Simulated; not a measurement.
# Doped leads and a thin layer: GaN/AlN, part 3 of 4

Wanted: conductance against doping for GaN/AlN. The lead is GaN wurtzite(0001) and the layer set into it AlN wurtzite(0001), on a common net of side 3.13 Å (-2.8 % and +0.0 % against typed lattice constants near PBE's). Layer spacings come from each crystal relaxed along the normal on that net, and the joins take bond lengths estimated from both crystals. The first steps treat the bulk crystals alone. LDA has lattice constants of its own, so the true strain differs.

LDA DFT, plane waves, PAW files (the session's first sound run).

So far. Step 3 (The bulk crystal and its band edges, strain 0, crystal …): The searched edges give 4.14 eV, as on the mesh. Step 5 (Band edges, strain -0.028, crystal GaN wurtzite(0001)): The searched edges give 2.16 eV, as on the mesh.

## 6. Conductance between doped leads, carrier density 2e21 electrons a cm³

This step: LDA DFT, plane waves, PAW files; ballistic transmission by layer matching, the first crystal as both leads.

System of this step: GaN (24) / AlN (4). The cell holds 28 atoms: 14 N, 12 Ga and 2 Al. Its edges and angles: a = 3.130 Å, b = 3.130 Å, c = 35.837 Å, α = 90.0°, β = 90.0°, γ = 120.0°. Regions: 0: GaN, 24 atoms (12 N and 12 Ga); 1: AlN, 4 atoms (2 N and 2 Al). The structure's axis is c. The cell carries charge −0.6081.

A background charge fills the lead's band edge, with occupations at 300 K and a denser mesh for the small Fermi surface.

File input.yaml:

```yaml
crystal:
  lattice:
    - [3.13, 0.0, 0.0]
    - [-1.565, 2.7106595138, 0.0]
    - [0.0, 0.0, 35.8365074277]
  atoms:
    - { symbol: "N", position: [0.3333333333, 0.6666666667, 0.0] }
    - { symbol: Ga, position: [0.6666666667, 0.3333333333, 0.0180422124] }
    - { symbol: "N", position: [0.6666666667, 0.3333333333, 0.0719351537] }
    - { symbol: Ga, position: [0.3333333333, 0.6666666667, 0.0899773661] }
    - { symbol: "N", position: [0.3333333333, 0.6666666667, 0.1438703074] }
    - { symbol: Ga, position: [0.6666666667, 0.3333333333, 0.1619125198] }
    - { symbol: "N", position: [0.6666666667, 0.3333333333, 0.2158054612] }
    - { symbol: Ga, position: [0.3333333333, 0.6666666667, 0.2338476736] }
    - { symbol: "N", position: [0.3333333333, 0.6666666667, 0.2877406149] }
    - { symbol: Ga, position: [0.6666666667, 0.3333333333, 0.3057828273] }
    - { symbol: "N", position: [0.6666666667, 0.3333333333, 0.3596757686] }
    - { symbol: Ga, position: [0.3333333333, 0.6666666667, 0.377717981] }
    - { symbol: "N", position: [0.3333333333, 0.6666666667, 0.4316109223] }
    - { symbol: Ga, position: [0.6666666667, 0.3333333333, 0.4496531347] }
    - { symbol: "N", position: [0.6666666667, 0.3333333333, 0.503546076] }
    - { symbol: Ga, position: [0.3333333333, 0.6666666667, 0.5215882884] }
    - { symbol: "N", position: [0.3333333333, 0.6666666667, 0.5754812298] }
    - { symbol: Ga, position: [0.6666666667, 0.3333333333, 0.5935234422] }
    - { symbol: "N", position: [0.6666666667, 0.3333333333, 0.6474163835] }
    - { symbol: Ga, position: [0.3333333333, 0.6666666667, 0.6654585959] }
    - { symbol: "N", position: [0.3333333333, 0.6666666667, 0.7193515372] }
    - { symbol: Ga, position: [0.6666666667, 0.3333333333, 0.7373937496] }
    - { symbol: "N", position: [0.6666666667, 0.3333333333, 0.7912866909] }
    - { symbol: Ga, position: [0.3333333333, 0.6666666667, 0.8093289033] }
    - { symbol: "N", position: [0.3333333333, 0.6666666667, 0.8628137043] }
    - { symbol: Al, position: [0.6666666667, 0.3333333333, 0.8784051664] }
    - { symbol: "N", position: [0.6666666667, 0.3333333333, 0.931202782] }
    - { symbol: Al, position: [0.3333333333, 0.6666666667, 0.9467942441] }
total_charge: -0.6081
kpoints:
  mp_grid: { grid: [18, 18, 3] }
scf:
  occupations: { method: fermi_dirac, width: 0.02585 }
  max_iter: 120
hamiltonian:
  xc: lda
output:
  eigenvalues: true
  transmission: { leads: [[10, 14]], kmesh: [36, 36] }
  write_potential: true
  write_density: true
  volumetric_format: npy
```

The run is started by

```
$ dft run input.yaml --threads 4 --pin off --max-ram 16384MiB --backend cpu --events-out ev --progress --plain --runs-dir out
```

Numbers of over 12 decimals in the logs are rounded to 6 here.

The log of the run:

```text
[...]
Crystal: 28 atoms, lattice volume = 304.050 Å³
Basis set: ecut = 420 eV, 5903 PW (Γ)
Bands: 145, of which v1, the nominal top of the filled ones, is band 116 counted from 1 (115 counted from 0)
Symmetry: 6 space group operations
[...]
k-points: 101 of 972 (time reversal used)
[...]
SCF iter   1: F=—  HF=-50757.985504 eV  |F-HF|=—  |Δ(HF+E_count)|=         —  Δρ=2.29e-2  dr2=1.42e1  ethr=1.77e-3  ⟨swp⟩=6.0  Hψ=56642  notcnv=0  defer=894
[...]
SCF iter  27: F=-50756.833162 eV  HF=-50756.833162 eV  |F-HF|=8.24e-8  |Δ(HF+E_count)|=   1.20e-8  Δρ=1.02e-6  dr2=8.15e-8  ethr=4.30e-11  ⟨swp⟩=10.7  Hψ=56277  notcnv=0
SCF 1 converged in 27 iterations: F = -50756.833162 eV  dr2 = 8.15e-8
[...]
transmission: 579 of 5715 steps passed
transmission: 1148 of 5715 steps passed
[...]
transmission: 5715 of 5715 steps passed
Second SCF, for the conductance: iteration 1, dr2 2.526e-4 eV
Second SCF, for the conductance: iteration 2, dr2 1.980e-4 eV
Second SCF, for the conductance: iteration 3, dr2 1.164e-4 eV
Second SCF, for the conductance: iteration 4, dr2 1.516e-5 eV
Second SCF, for the conductance: iteration 5, dr2 4.031e-6 eV
Second SCF, for the conductance: iteration 6, dr2 3.276e-6 eV
Second SCF, for the conductance: iteration 7, dr2 1.988e-6 eV
Second SCF, for the conductance: iteration 8, dr2 8.074e-7 eV
Second SCF, for the conductance: iteration 9, dr2 2.578e-7 eV
Second SCF, for the conductance: iteration 10, dr2 4.421e-8 eV
transmission: 579 of 5715 steps passed
transmission: 1148 of 5715 steps passed
[...]
transmission: 5715 of 5715 steps passed
SCF converged after 27 iterations
Free energy (F): -50756.833162 eV
[...]
Internal energy: -50756.831078 eV  (E = F + TS)
E sigma→0 (E₀):  -50756.832120 eV
Entropy (-TS):   -0.002084 eV (-0.074 meV/atom)
Fermi energy:    13.495694 eV
[...]
--- Band table (eV; the first three rows and the last of 101) ---
  k-point 0: bands = [... 112 lower, 9.7367, 9.7367, 9.8034, 9.8034, 11.9979, 12.4164, 12.6014, 13.3003, ... 25 higher]
  k-point 1: bands = [... 112 lower, 9.7370, 9.7370, 9.8036, 9.8036, 12.0481, 12.2698, 12.7802, 13.1038, ... 25 higher]
  k-point 2: bands = [... 112 lower, 9.6114, 9.6296, 9.7038, 9.7728, 12.2583, 12.6126, 12.7889, 13.4413, ... 25 higher]
  k-point 100: bands = [... 112 lower, 7.8979, 7.8982, 8.1032, 8.1035, 14.2037, 14.7052, 14.9907, 15.2296, ... 25 higher]
--- Transmission ---
  basis      : 73 plane waves across, 45 finite elements along
  points     : 127, standing for a mesh of 36 x 36
  filling    : by a second SCF (10 iterations) under fermi_dirac of width 0.025852 eV on a mesh of 36 x 36 x 5, whose Fermi level is 13.498112 eV
  energies   : 21 from -0.258520 to 0.258520 eV about the Fermi level, 0.025852 eV apart; the leads are filled to 0.000000 eV, and channels, transmission and decay are at 0.000000 eV
  crystal 0  : N2Ga2, at the sites [10, 14], period 5.1558 Å, over 30.93 Å; its Hamiltonian steps by up to 15.4 meV
    offset         : up to 0.0000 Å between an atom of the period and one for which it stands
    filled         : 1.1 meV over the level at which it is neutral
    channels       : 1.165123e-1 a spin
    conductance    : 1.0090e14 S/m² at 300 K; may be off by some 0.0 % by where its bands' edges are placed, 7.7 % from the k-mesh, 0.2 % from the distance to neutral
    slowest decay  : 0.1191 /Å at (0.1667, 0.0278)
  junction   : crystal 0 to crystal 0, 16.76 to 47.44 Å
    transmission   : 4.667396e-2 a spin
    conductance    : 4.2747e13 S/m² at 300 K (4.3487e13 on every other point, 4.2752e13 on every other energy)
    error estimate : 0.0 % from the energy spacing and 0.0 % from band edges of the leads and from resonances (wavevectors taken as independent; lower de), 4.1 % from the k-mesh, 3.0 % from the steps of its leads' Hamiltonians or their offsets (lay more layers), 0.1 % from the distance to neutral
    resistance     : 1.3482e-2 Ω µm² beyond half of each lead's own
```

Elapsed: 27 min, on 4 threads of Arm Neoverse V2, shared host; peak memory 13 GiB; 1.8 h of CPU time.

Numbers from this step:

```yaml
free_energy: -50756.8332 eV
fermi_energy: 13.50 eV
transmission_at_the_fermi_level_a_spin_zone_mean: 0.04667
channels_of_the_lower_lead: 0.1165
potential_step_in_the_lower_lead: 15.4 meV
ballistic_conductance_of_the_lower_lead: 1.01e14 S/m²
junction_conductance: 4.27e13 S/m²
error_estimates_by_source_in_the_log_s_order: 0, 0, 4.1, 3, 0.1 %
resistance_area_product_beyond_the_leads: 0.01348 Ω um²
```

One spin. Table of transmission, zone mean by energy, zero at the Fermi level of the second SCF:

```
energy (eV)  transmission, zone mean
     -0.259                   0.0368
     -0.233                   0.0375
     -0.207                   0.0391
     -0.181                   0.0400
     -0.155                   0.0408
     -0.129                   0.0416
     -0.103                   0.0423
     -0.078                   0.0433
     -0.052                   0.0442
     -0.026                   0.0456
      0.000                   0.0467
      0.026                   0.0482
      0.052                   0.0492
      0.078                   0.0502
      0.103                   0.0515
      0.129                   0.0526
      0.155                   0.0537
      0.181                   0.0548
      0.207                   0.0559
      0.233                   0.0570
      0.259                   0.0583
```

One spin. The open channels, zone mean by energy, zero at the Fermi level of the second SCF:

```
energy (eV)  open channels, zone mean
     -0.259                    0.0841
     -0.233                    0.0841
     -0.207                    0.0934
     -0.181                    0.0934
     -0.155                    0.0934
     -0.129                    0.0934
     -0.103                    0.0934
     -0.078                    0.0980
     -0.052                    0.0980
     -0.026                     0.107
      0.000                     0.117
      0.026                     0.117
      0.052                     0.117
      0.078                     0.117
      0.103                     0.126
      0.129                     0.126
      0.155                     0.126
      0.181                     0.126
      0.207                     0.130
      0.233                     0.130
      0.259                     0.144
```

Transmission over k1 and k2. At 0.0000 eV from the Fermi level.

Ten even steps from '_' (0.000) to '@' (0.743), each cell a mean:
```
________________________________________________________________________
________________________________________________________________________
________________________________________________________________________
________________________________________________________________________
________________________________________________________________________
________________________________________________________________________
____________________________....________________________________________
________________________::--==++++==--..________________________________
______________________..--++##%%%%%%##**==::____________________________
________________________--**##%%@@@@@@%%##**--__________________________
________________________..==##%%@@@@@@@@@@%%**--________________________
__________________________..==##%%@@@@@@@@%%##++--______________________
____________________________..--**##%%%%%%%%##**--______________________
________________________________..==++********==--______________________
____________________________________....::--::....______________________
________________________________________________________________________
________________________________________________________________________
________________________________________________________________________
________________________________________________________________________
________________________________________________________________________
________________________________________________________________________
________________________________________________________________________
```
Columns: k1 (b1) from -0.5 to 0.472; rows upwards: k2 (b2) from -0.5 to 0.472.

Open channels of the lower lead over k1 and k2. At 0.0000 eV from the Fermi level.

Ten even steps from '_' (0.00) to '@' (1.00), each cell a mean:
```
________________________________________________________________________
________________________________________________________________________
________________________________________________________________________
________________________________________________________________________
________________________________________________________________________
________________________________________________________________________
________________________::%%%%%%%%::::__________________________________
______________________**@@@@@@@@@@@@@@****______________________________
______________________@@@@@@@@@@@@@@@@@@@@@@==__________________________
______________________##@@@@@@@@@@@@@@@@@@@@@@%%________________________
________________________@@@@@@@@@@@@@@@@@@@@@@@@**______________________
__________________________@@@@@@@@@@@@@@@@@@@@@@@@--____________________
__________________________::%%@@@@@@@@@@@@@@@@@@@@@@____________________
______________________________==@@@@@@@@@@@@@@@@@@@@____________________
____________________________________****@@@@@@@@**______________________
________________________________________::::::::________________________
________________________________________________________________________
________________________________________________________________________
________________________________________________________________________
________________________________________________________________________
________________________________________________________________________
________________________________________________________________________
```
Columns: k1 (b1) from -0.5 to 0.472; rows upwards: k2 (b2) from -0.5 to 0.472.

G = 4.3e13 S/m² (1/G = 0.0234 Ω µm²). The largest error estimate is 4.1 %, from the mesh across the current. In the worse lead the potential repeats within 15 meV, which the program lets pass.

(Part 3 of 4 ends here.)

[Logs are printed without paths, hosts, clocks, repeated set-up lines and the standing remarks that a program may print on its own settings, such as how far it seeks lower states.]

[Hosts, paths, dates, database ids (printed as entryN), source tags and the programs' standing remarks are cut or masked in the printed files.]
